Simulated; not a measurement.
Records of electronic-structure calculations.

```
Simulated STM of Cr2NOS MXene, 3 layers, AA
1.0
     2.99176    0.00000    0.00000
    -1.49588    2.59094    0.00000
     0.00000    0.00000   36.65813
S Cr N O
3 6 3 3
Direct
  0.33333 0.66667 0.23187
  0.33333 0.66667 0.43639
  0.33333 0.66667 0.64083
  0.66667 0.33333 0.27557
  0.33333 0.66667 0.33512
  0.66667 0.33333 0.47972
  0.33333 0.66667 0.53938
  0.66667 0.33333 0.68418
  0.33333 0.66667 0.74426
  0.00000 0.00000 0.30204
  0.00000 0.00000 0.50646
  0.00000 0.00000 0.71095
  0.66667 0.33333 0.35933
  0.66667 0.33333 0.56362
  0.66667 0.33333 0.76813
# method: plane-wave DFT, PBE-D3(BJ), built-in PAW; Tersoff-Hamann images (and 2 further levels or steps)
# program: unnamed code
# settings of one run: cutoff 420 eV, 24×24×1 k-mesh, Fermi-Dirac occupations, smearing width 0.05 eV, collinear spin, surface Cr2NOS MXene, 3 layers, AA, biases (-1.2, -2, -2.8, 1.2, 2, 2.8) V, heights (3, 5) Å, starting moments on Cr, N, O and S, summing to 1.29 μB
# cost: 4 runs, 37 min in all on 4 threads of Arm Neoverse V1, shared host (the runs of this entry)
# notes: In doubt: warnings of the run leave room for a lower electronic state (in some of the runs), so energies may not be the lowest and differences between runs may mislead. The run is spin-polarised, with a total moment of 1.61 μB a cell (absolute 14.20). The program’s warnings: other magnetic order, published levels not confirmed and xc potential rough in thin density. The program flags that a lower electronic or magnetic state may exist in some of these runs, so differences between them are in doubt. The MXene’s terminations sit over the metal atoms of its far layer; the site over carbon or nitrogen, which some compounds prefer, was not run.
# work function: 6.55 eV
# filled states, sample bias -1.2 V, setpoint the mean density at 3 Å: corrugation 0.36 Å, highest over O
# filled states, sample bias -1.2 V, setpoint the mean density at 5 Å: corrugation 0.081 Å, highest over O
# filled states, sample bias -2 V, setpoint the mean density at 3 Å: corrugation 0.32 Å, highest over O
# filled states, sample bias -2 V, setpoint the mean density at 5 Å: corrugation 0.074 Å, highest over O
# filled states, sample bias -2.8 V, setpoint the mean density at 3 Å: corrugation 0.32 Å, highest over O
# filled states, sample bias -2.8 V, setpoint the mean density at 5 Å: corrugation 0.072 Å, highest over O
# empty states, sample bias +1.2 V, setpoint the mean density at 3 Å: corrugation 0.11 Å, highest over O
# empty states, sample bias +1.2 V, setpoint the mean density at 5 Å: corrugation 0.011 Å, highest over O
# empty states, sample bias +2 V, setpoint the mean density at 3 Å: corrugation 0.071 Å, highest over O
# empty states, sample bias +2 V, setpoint the mean density at 5 Å: corrugation 0.0096 Å, too flat to name a site
# empty states, sample bias +2.8 V, setpoint the mean density at 3 Å: corrugation 0.092 Å, highest over O
# empty states, sample bias +2.8 V, setpoint the mean density at 5 Å: corrugation 0.012 Å, highest over O
```

[Logs are printed without paths, hosts, clocks, repeated set-up lines and the standing remarks that a program may print on its own settings, such as how far it seeks lower states.]

[Hosts, paths, dates, database ids (printed as entryN), source tags and the programs' standing remarks are cut or masked in the printed files.]
